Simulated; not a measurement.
## Cost against accuracy for a junction: linear K chain

Wanted: the settings that a converged conductance needs.

Program: an electronic-structure code. Level of theory: DFT PBE, plane waves, PAW; relaxation of a chain's period, in the first sound run; inputs show where later runs differ. Results are calculated unless marked as measured.

## 1. Starting point

The cell holds 1 atom: 1 K. Cell: a = 7.500 Å, b = 7.500 Å, c = 3.776 Å, α = 90.0°, β = 90.0°, γ = 90.0°. Vacuum lies along a and b. The structure's axis is c.

## 2. Relaxing the period

Band widths follow the bond lengths, so the chain is relaxed first. The atoms and the third cell vector are free; the box across stays fixed as vacuum. Moments are seeded so that a magnetic state can form if it lies lower. A Fermi-Dirac smearing is set since the result may be a metal. The pressure printed is a third of the stress's trace over the whole box, vacuum included; only the stress along the axis is relaxed.

File input.yaml:

```yaml
crystal:
  lattice:
    - [7.5, 0.0, 0.0]
    - [0.0, 7.5, 0.0]
    - [0.0, 0.0, 3.7758]
  atoms:
    - { symbol: K, position: [0.5, 0.5, 0.0], spin: 0.5 }
magnetization:
  spin_polarized: true
kpoints:
  mp_grid: { grid: [1, 1, 22] }
scf:
  occupations: { method: fermi_dirac, width: 0.05 }
hamiltonian:
  xc: pbe
relax:
  cell: { fix: [a, b, alpha, beta, gamma] }
  max_steps: 60
```

Run with:

```console
$ dft run input.yaml --threads 4 --pin off --max-ram 8192MiB --backend cpu --events-out ev --progress --plain --runs-dir out
```

Numbers of over 12 decimals in the logs are rounded to 6 here.

Output:

```text
Engine: dft, aarch64-unknown-linux-gnu
Pseudopotentials: kind: paw
Pseudopotential: K, paw, valence charge 9, recommended cutoff 420 eV (normal), K.paw
Functional definition: PBE
  parameter kappa = 0.804
  parameter beta = 0.066725
  exchange = pbe_x(kappa = kappa, mu = beta*pi^2/3)
  correlation = pbe_c(beta = beta)
Crystal: 1 atoms, lattice volume = 212.389 Å³
Basis set: ecut = 420 eV, 4149 PW (Γ), exchange–correlation on 108×108×54 points (8 copies of the dense FFT grid, shifted against one another)
Bands: 9, of which v1, the nominal top of the filled ones, is band 5 counted from 1 (4 counted from 0)
Symmetry: 16 space group operations
Space group: P4/mmm (ITA 123), of the structure as read, at distance tolerance 6.0e-5 Å
Magnetic group: BNS 123.339 (UNI 999), of the structure as read, at distance tolerance 6.0e-5 Å
k-points: 12 of 22
Non-local potential: K, projectors of the file, l = 0: 3, l = 1: 2, l = 2: 2
PAW form: soft (Blöchl's): semilocal exchange-correlation on the pseudo side does not see the compensation charge
PAW one-centre angular grid: K, 110 points (default); XC on 64 Gauss nodes
Initial density: superposition of atomic densities (neutral atoms: chi_scale 0, normalization atom)
Starting moments: Σ|m| = 0.5 μB on 1 of 1 site
Initial wavefunctions: pseudopotential atomic-orbital guess
Functional: x = pbe(κ = 0.804, μ = 0.219515), c = pbe(β = 0.066725)
iter 1 solved again at ethr=2.47e-4 eV; its pass at ethr=3.10e-3 eV (dr2=2.22e-2 eV) is discarded
SCF iter   1: F=—  HF=-1537.465848 eV  |F-HF|=—  |Δ(HF+E_count)|=         —  Δρ=8.11e-3 (↑8.11e-3 ↓6.50e-3)  dr2=2.16e-2  dr2_m=1.03e-1  M=0.018 μB ∫|m|=0.029 μB  β_m=0.30  ethr=2.47e-4  ⟨swp⟩=1.0  Hψ=2079  notcnv=0
preconditioner: auto → none  [insulator: Δε(μ)=0.191 eV  Ē_g=2.931 eV  σ=0.050 eV  W_gap=0.74  n_scr=8 (ndim 8)  ℏωp=2.5 eV  f_vac=0.389  D(μ)=0.52/eV (n_scr^D=0)  ε∞_Penn≈1.8]
SCF iter   2: F=—  HF=-1537.491163 eV  |F-HF|=—  |Δ(HF+E_count)|=   2.53e-2  Δρ=5.53e-3 (↑5.53e-3 ↓4.87e-3)  dr2=8.03e-3  dr2_m=5.23e-2  M=0.013 μB ∫|m|=0.021 μB  β_m=0.30  ethr=2.41e-4  ⟨swp⟩=2.6  Hψ=365  notcnv=0
SCF iter   3: F=—  HF=-1537.507746 eV  |F-HF|=—  |Δ(HF+E_count)|=   1.66e-2  Δρ=3.84e-3 (↑3.55e-3 ↓3.84e-3)  dr2=1.02e-3  dr2_m=2.64e-2  M=0.009 μB ∫|m|=0.015 μB  β_m=0.30  ethr=8.92e-5  ⟨swp⟩=2.6  Hψ=421  notcnv=0
SCF iter   4: F=—  HF=-1537.515462 eV  |F-HF|=—  |Δ(HF+E_count)|=   7.72e-3  Δρ=2.62e-3 (↑2.62e-3 ↓2.62e-3)  dr2=2.29e-5  dr2_m=1.34e-2  M=0.006 μB ∫|m|=0.011 μB  β_m=0.30  ethr=1.14e-5  ⟨swp⟩=2.5  Hψ=382  notcnv=0
SCF iter   5: F=—  HF=-1537.518806 eV  |F-HF|=—  |Δ(HF+E_count)|=   3.34e-3  Δρ=1.88e-3 (↑1.88e-3 ↓1.86e-3)  dr2=9.91e-6  dr2_m=6.79e-3  M=0.005 μB ∫|m|=0.009 μB  β_m=0.30  ethr=2.54e-7  ⟨swp⟩=2.0  Hψ=326  notcnv=0
SCF iter   6: F=—  HF=-1537.520501 eV  |F-HF|=—  |Δ(HF+E_count)|=   1.69e-3  Δρ=1.33e-3 (↑1.33e-3 ↓1.33e-3)  dr2=5.79e-7  dr2_m=3.45e-3  M=0.003 μB ∫|m|=0.006 μB  β_m=0.30  ethr=1.10e-7  ⟨swp⟩=2.0  Hψ=328  notcnv=0
Mixer restart at iter 6: flushing history
spin-set hold released at iteration 6 (site moments contracting): the magnetisation degrees of freedom join the quasi-Newton model from the next iteration; the mixer history was flushed
SCF iter   7: F=—  HF=-1537.521343 eV  |F-HF|=—  |Δ(HF+E_count)|=   8.42e-4  Δρ=9.49e-4 (↑9.49e-4 ↓9.49e-4)  dr2=3.40e-7  dr2_m=1.75e-3  M=0.002 μB ∫|m|=0.005 μB  β_m=0.65  ethr=6.43e-9  ⟨swp⟩=2.9  Hψ=394  notcnv=0
SCF iter   8: F=—  HF=-1537.522203 eV  |F-HF|=—  |Δ(HF+E_count)|=   8.60e-4  Δρ=1.37e-5 (↑1.36e-5 ↓1.37e-5)  dr2=8.21e-9  dr2_m=3.62e-7  M=0.000 μB ∫|m|=0.001 μB  β_m=0.82  ethr=3.78e-9  ⟨swp⟩=3.0  Hψ=437  notcnv=0
SCF iter   9: F=—  HF=-1537.522187 eV  |F-HF|=—  |Δ(HF+E_count)|=   1.59e-5  Δρ=4.25e-6 (↑4.09e-6 ↓4.25e-6)  dr2=7.38e-10  dr2_m=3.38e-8  M=0.000 μB ∫|m|=0.000 μB  β_m=0.91  ethr=9.12e-11  ⟨swp⟩=4.2  Hψ=594  notcnv=0
SCF iter  10: F=—  HF=-1537.522187 eV  |F-HF|=—  |Δ(HF+E_count)|=   2.19e-7  Δρ=5.95e-7 (↑5.95e-7 ↓5.07e-7)  dr2=2.35e-10  dr2_m=5.77e-10  M=0.000 μB ∫|m|=0.000 μB  β_m=0.96  ethr=8.20e-12  ⟨swp⟩=3.5  Hψ=544  notcnv=0
SCF iter  11: F=—  HF=-1537.522187 eV  |F-HF|=—  |Δ(HF+E_count)|=   1.33e-8  Δρ=2.25e-7 (↑1.89e-7 ↓2.25e-7)  dr2=1.11e-10  dr2_m=6.47e-11  M=0.000 μB ∫|m|=0.000 μB  β_m=0.94  ethr=2.61e-12  ⟨swp⟩=3.1  Hψ=452  notcnv=0
SCF iter  12: F=-1537.522187 eV  HF=-1537.522187 eV  |F-HF|=6.89e-11  |Δ(HF+E_count)|=   1.92e-9  Δρ=5.33e-8 (↑3.52e-8 ↓5.33e-8)  dr2=1.02e-11  dr2_m=1.12e-12  M=0.000 μB ∫|m|=0.000 μB  ethr=1.23e-12  ⟨swp⟩=2.5  Hψ=434  notcnv=0
WARN: the starting moments were not kept: the SCF closed with an absolute magnetisation of 3.6e-6 μB, where they sum to 0.5 μB in size (1 site). That is at most 0.1 of that sum. Measured as dr2_m measures the in/out step, that magnetisation stands 4.6e-13 eV from none, at or under the dr2_threshold of 1.0e-7 eV: it is no larger than a step whose dr2_m would equal this threshold. The system may hold no moment; this SC [...]
SCF 1 converged in 12 iterations: F = -1537.522187 eV  dr2 = 1.02e-11
  greatest PAW one-centre occupation: 0.988 electrons in one spin orbital (limit 2), on the K atom at site 0 (counted from 0), in its partial waves of l = 0
relax step   1: F+E_penalty+E_count = -1537.52218738 eV  Δ(F+E_penalty+E_count) = +0.000e0 eV  max|allowed force component| = 0.000e0 eV/Å  Δτ_max = 0.0000 Å  P = -0.156 GPa  Ω = 212.389 Å³  fix = [a, b, alpha, beta, gamma]  reactions: a -0.552, b -0.552 GPa  (12 SCF iters, dr2 threshold 1.00e-7 eV, accepted)
Crystal: 1 atoms, lattice volume = 214.455 Å³
Basis set: ecut = 420 eV, 4189 PW (Γ), exchange–correlation on 108×108×54 points (8 copies of the dense FFT grid, shifted against one another)
Initial density: handed on by an earlier stage of this run
Starting moments: Σ|m| = 0.5 μB on 1 of 1 site; this step starts from the density that it was given
Initial wavefunctions: those handed on with the density
iter 1 solved again at ethr=1.67e-7 eV; its pass at ethr=3.10e-3 eV (dr2=1.51e-5 eV) is discarded
SCF iter   1: F=—  HF=-1537.529943 eV  |F-HF|=—  |Δ(HF+E_count)|=         —  Δρ=7.43e-5 (↑7.43e-5 ↓5.27e-5)  dr2=4.21e-6  dr2_m=7.70e-6  M=-0.000 μB ∫|m|=0.001 μB  β_m=0.30  ethr=1.67e-7  ⟨swp⟩=3.2  Hψ=2263  notcnv=0
preconditioner: auto → none  [insulator: Δε(μ)=0.262 eV  Ē_g=2.907 eV  σ=0.050 eV  W_gap=0.86  n_scr=8 (ndim 8)  ℏωp=2.5 eV  f_vac=0.280  D(μ)=0.46/eV (n_scr^D=0)  ε∞_Penn≈1.8]
[...]
SCF iter   5: F=-1537.557747 eV  HF=-1537.557747 eV  |F-HF|=8.17e-9  |Δ(HF+E_count)|=   1.52e-7  Δρ=6.63e-7 (↑5.79e-7 ↓6.63e-7)  dr2=2.54e-10  dr2_m=7.55e-10  M=-0.000 μB ∫|m|=0.000 μB  β_m=0.84  ethr=2.04e-10  ⟨swp⟩=2.0  Hψ=678  notcnv=0
iter 6 did not close the SCF: its close was put off for a magnetic moment that had not settled (scf_convergence_deferred on its scf_iter line)
SCF iter   6: F=-1537.557747 eV  HF=-1537.557747 eV  |F-HF|=1.32e-9  |Δ(HF+E_count)|=   1.14e-8  Δρ=2.03e-7 (↑2.03e-7 ↓1.96e-7)  dr2=7.36e-12  dr2_m=8.13e-11  M=-0.000 μB ∫|m|=0.000 μB  β_m=0.92  ethr=2.83e-12  ⟨swp⟩=1.0  Hψ=654  notcnv=0
SCF iter   7: F=-1537.557747 eV  HF=-1537.557747 eV  |F-HF|=6.37e-11  |Δ(HF+E_count)|=   2.18e-9  Δρ=3.72e-8 (↑3.72e-8 ↓3.54e-8)  dr2=3.10e-13  dr2_m=2.62e-12  M=-0.000 μB ∫|m|=0.000 μB  ethr=1.00e-12  ⟨swp⟩=1.0  Hψ=642  notcnv=0
the starting moments were not kept: the SCF closed with an absolute magnetisation of 5.8e-6 μB, where they sum to 0.5 μB in size (1 site). That is at most 0.1 of that sum. Measured as dr2_m measures the in/out step, that magnetisation stands 1.2e-12 eV from none, at or under the dr2_threshold of 1.0e-7 eV: it is no larger than a step whose dr2_m would equal this threshold.
SCF 3 converged in 7 iterations: F = -1537.557747 eV  dr2 = 3.10e-13
relax step   3: F+E_penalty+E_count = -1537.55774688 eV  Δ(F+E_penalty+E_count) = -2.778e-2 eV  max|allowed force component| = 0.000e0 eV/Å  Δτ_max = 0.0000 Å  P = -0.245 GPa  Ω = 224.809 Å³  energy of the carried Pulay correction = -1.572e-5 eV  fix = [a, b, alpha, beta, gamma]  reactions: a -0.518, b -0.518 GPa  (7 SCF iters, dr2 threshold 1.00e-7 eV, accepted)
[...]
relax step   4: F+E_penalty+E_count = -1537.57019171 eV  Δ(F+E_penalty+E_count) = -1.244e-2 eV  max|allowed force component| = 0.000e0 eV/Å  Δτ_max = 0.0000 Å  P = -0.298 GPa  Ω = 235.092 Å³  energy of the carried Pulay correction = -2.837e-5 eV  fix = [a, b, alpha, beta, gamma]  reactions: a -0.495, b -0.495 GPa  (7 SCF iters, dr2 threshold 1.00e-7 eV, accepted)
[...]
relax step   5: F+E_penalty+E_count = -1537.57177733 eV  Δ(F+E_penalty+E_count) = -1.586e-3 eV  max|allowed force component| = 0.000e0 eV/Å  Δτ_max = 0.0000 Å  P = -0.316 GPa  Ω = 239.321 Å³  energy of the carried Pulay correction = -3.348e-5 eV  fix = [a, b, alpha, beta, gamma]  reactions: a -0.486, b -0.486 GPa  (7 SCF iters, dr2 threshold 2.31e-8 eV, accepted)
[...]
relax step   6: F+E_penalty+E_count = -1537.57190552 eV  Δ(F+E_penalty+E_count) = -1.282e-4 eV  max|allowed force component| = 0.000e0 eV/Å  Δτ_max = 0.0000 Å  P = -0.322 GPa  Ω = 240.859 Å³  energy of the carried Pulay correction = -3.533e-5 eV  fix = [a, b, alpha, beta, gamma]  reactions: a -0.483, b -0.483 GPa  (6 SCF iters, accepted)
Basis set: ecut = 420 eV, 4679 PW (Γ), exchange–correlation on 108×108×60 points (8 copies of the dense FFT grid, shifted against one another)
Initial wavefunctions: pseudopotential atomic-orbital guess (no wavefunctions were taken with the density)
iter 1 solved again at ethr=1.80e-7 eV; its pass at ethr=3.10e-3 eV (dr2=1.62e-5 eV) is discarded
SCF iter   1: F=—  HF=-1537.572139 eV  |F-HF|=—  |Δ(HF+E_count)|=         —  Δρ=1.33e-5 (↑1.33e-5 ↓1.33e-5)  dr2=2.42e-7  dr2_m=1.39e-12  M=-0.000 μB ∫|m|=0.000 μB  β_m=0.30  ethr=1.80e-7  ⟨swp⟩=3.6  Hψ=2434  notcnv=0
preconditioner: auto → none  [insulator: Δε(μ)=0.207 eV  Ē_g=2.801 eV  σ=0.050 eV  W_gap=0.78  n_scr=10 (ndim 8)  ℏωp=2.4 eV  f_vac=0.271  D(μ)=0.74/eV (n_scr^D=0)  ε∞_Penn≈1.7]
SCF iter   2: F=—  HF=-1537.572079 eV  |F-HF|=—  |Δ(HF+E_count)|=   5.98e-5  Δρ=9.12e-6 (↑9.12e-6 ↓9.12e-6)  dr2=1.05e-7  dr2_m=9.51e-13  M=-0.000 μB ∫|m|=0.000 μB  β_m=0.58  ethr=2.69e-9  ⟨swp⟩=2.2  Hψ=290  notcnv=0
SCF iter   3: F=—  HF=-1537.572087 eV  |F-HF|=—  |Δ(HF+E_count)|=   7.93e-6  Δρ=9.98e-7 (↑9.98e-7 ↓9.97e-7)  dr2=1.26e-9  dr2_m=1.70e-13  M=-0.000 μB ∫|m|=0.000 μB  β_m=0.62  ethr=1.17e-9  ⟨swp⟩=2.7  Hψ=318  notcnv=0
SCF iter   4: F=—  HF=-1537.572087 eV  |F-HF|=—  |Δ(HF+E_count)|=   9.97e-8  Δρ=1.08e-7 (↑1.06e-7 ↓1.08e-7)  dr2=5.81e-11  dr2_m=4.80e-14  M=-0.000 μB ∫|m|=0.000 μB  β_m=0.77  ethr=1.40e-11  ⟨swp⟩=2.2  Hψ=292  notcnv=0
SCF iter   5: F=-1537.572087 eV  HF=-1537.572087 eV  |F-HF|=4.55e-12  |Δ(HF+E_count)|=   3.28e-8  Δρ=9.52e-9 (↑7.94e-9 ↓9.52e-9)  dr2=1.57e-12  dr2_m=7.05e-15  M=-0.000 μB ∫|m|=0.000 μB  ethr=1.00e-12  ⟨swp⟩=5.3  Hψ=722  notcnv=0
the starting moments were not kept: the SCF closed with an absolute magnetisation of 3.4e-7 μB, where they sum to 0.5 μB in size (1 site). That is at most 0.1 of that sum. Measured as dr2_m measures the in/out step, that magnetisation stands 4.0e-15 eV from none, at or under the dr2_threshold of 1.0e-11 eV: it is no larger than a step whose dr2_m would equal this threshold.
SCF 7 converged in 5 iterations: F = -1537.572087 eV  dr2 = 1.57e-12
relax step   7: F+E_penalty+E_count = -1537.57208708 eV  Δ(F+E_penalty+E_count) = -1.816e-4 eV  max|allowed force component| = 0.000e0 eV/Å  Δτ_max = 0.0000 Å  P = -0.320 GPa  Ω = 240.859 Å³  fix = [a, b, alpha, beta, gamma]  reactions: a -0.483, b -0.483 GPa  stress off target by 6.60e-3 GPa on what of the cell is left free  SCF on the basis re-selected at this cell (its energy is not comparable with the rows above)  (5 SCF iters)
basis re-selected at this cell: Δ(F+E_penalty+E_count) = -1.816e-4 eV, ΔP = +0.002 GPa vs the last step (what re-selecting the basis moved, of the pressure what is left beyond the Pulay correction that the steps carried, after the strain that the cell walked since its last selection, with what the two solves' SCF thresholds leave and, on support functions, any second-order correction that the steps lacked; it is no measure of the basis error at this ecutwfc). The dense FFT grid was sized anew with the basis: this SCF ran on 54×54×30 points, the steps before it on 54×54×27, so part of this shift can come from that change (see relax.cell in the input reference). [rest of the remark cut]
SCF converged after 5 iterations
Magnetization: -0.0000 μB (4.5000 up, 4.5000 down)
Absolute magnetization: 0.0000 μB (∫|ρ↑−ρ↓|, with the PAW one-centre terms)
Spin contamination: 0.0000 ħ² per cell (⟨S²⟩ above its minimum at these occupations)
Per-site moments (μB) at R_I (Å): [(-7.472443810437848e-8, 1.766297)]
Free energy (F): -1537.572087 eV
Harris-Foulkes:  -1537.572087 eV  (|F-HF|=4.55e-12)
Internal energy: -1537.565360 eV  (E = F + TS)
E sigma→0 (E₀):  -1537.568724 eV
Entropy (-TS):   -0.006727 eV (-6.727 meV/atom)
Fermi energy:    -1.464893 eV
--- Per-component energies (eV) ---
  E_band       = -174.564898
  E_kinetic    = 250.894112
  E_local      = -1054.072980  (includes V_loc(G=0)·N_el)
  E_nonlocal   = 13.000047
  E_hartree    = 403.181809
  E_xc         = -132.871562
  E_vxc        = -161.873341  (∫ρ·V_xc dr)
  E_paw        = -781.826820  (= ΣΔE_a)
  E_vpaw       = -28.876369  (= ΣTr[D̂ρ^β])
  E_aug_tail   = -0.000003  (compensation charges beyond the density's cutoff)
  E_ewald      = -235.869963
  E_smearing   = -0.006727  (= −TS)
  E_closure    = -0.000000  (closes the sum)
  Σ components = -1537.572087   (vs F -1537.572087, Δ=0.00e0)
--- Forces (eV/Å), atoms counted from 1 ---
  atom   1  K      0.00000000     0.00000000     0.00000000
  max |Σ_I F_I| component: 0.00e0 eV/Å
--- Stress (GPa, compression-positive) ---
       -0.482883       0.000000       0.000000
        0.000000      -0.482883       0.000000
        0.000000       0.000000       0.006604
  P = ⅓ Tr σ = -0.3197 GPa (-3.197 kbar)
--- Relaxed structure (6 steps of the walk, 6 accepted, 1 SCFs on fresh bases) ---
  F+E_penalty+E_count = -1537.57208708 eV   max|allowed force component| = 0.000e0 eV/Å   (the final SCF, on the basis selected at the relaxed cell)
  cell:  # Å, volume = 240.8587 Å³
    - [7.5, 0.0, 0.0]
    - [0.0, 7.5, 0.0]
    - [0.0, 0.0, 4.281933]
  atoms:
    - { symbol: K, position: [0.5, 0.5, 0.0] }
```

Run time: 7.5 s. Hardware: 4 threads of Arm Neoverse V1, shared host; peak memory 0.42 GiB; 28 s of CPU time.

Relaxation path:

| step | energy less that of the first step (eV) | largest force component (eV/Å) | pressure (GPa) | volume (Å³) |
| --- | --- | --- | --- | --- |
| 1 | 0.0000 | 0.0000 | -0.16 | 212.39 |
| 2 | -0.0078 | 0.0000 | -0.17 | 214.46 |
| 3 | -0.0356 | 0.0000 | -0.25 | 224.81 |
| 4 | -0.0480 | 0.0000 | -0.30 | 235.09 |
| 5 | -0.0496 | 0.0000 | -0.32 | 239.32 |
| 6 | -0.0497 | 0.0000 | -0.32 | 240.86 |
| 7* | -0.0499 | 0.0000 | -0.32 | 240.86 |

Relaxation steps marked * repeat the geometry before them on a plane-wave basis chosen anew for their cell, so energy and pressure can jump there.

| cell as run | before | after | change |
| --- | --- | --- | --- |
| c (Å) | 3.776 | 4.282 | +13.4 % |

The relaxed structure:

```cif
data_structure
_symmetry_space_group_name_H-M 'P 1'
_symmetry_Int_Tables_number 1
_cell_length_a 7.5000
_cell_length_b 7.5000
_cell_length_c 4.2819
_cell_angle_alpha 90.000
_cell_angle_beta 90.000
_cell_angle_gamma 90.000
_cell_volume 240.86
loop_
_atom_site_label
_atom_site_type_symbol
_atom_site_fract_x
_atom_site_fract_y
_atom_site_fract_z
_atom_site_occupancy
K1 K 0.50000 0.50000 0.00000 1
```

This step gave:

```yaml
energy_at_zero_smearing: -1537.5687 eV
cell_length_along_the_wire: 4.282 Å
```

The cell's length comes to 4.282 Å with no moment. That is +13 % against the start, more than a small adjustment.

The cell grew by 13.4 % in its periodic edges.

(Continued in part 2 of 5.)

[Logs are printed without paths, hosts, clocks, repeated set-up lines and the standing remarks that a program may print on its own settings, such as how far it seeks lower states.]

[Hosts, paths, dates, database ids (printed as entryN), source tags and the programs' standing remarks are cut or masked in the printed files.]
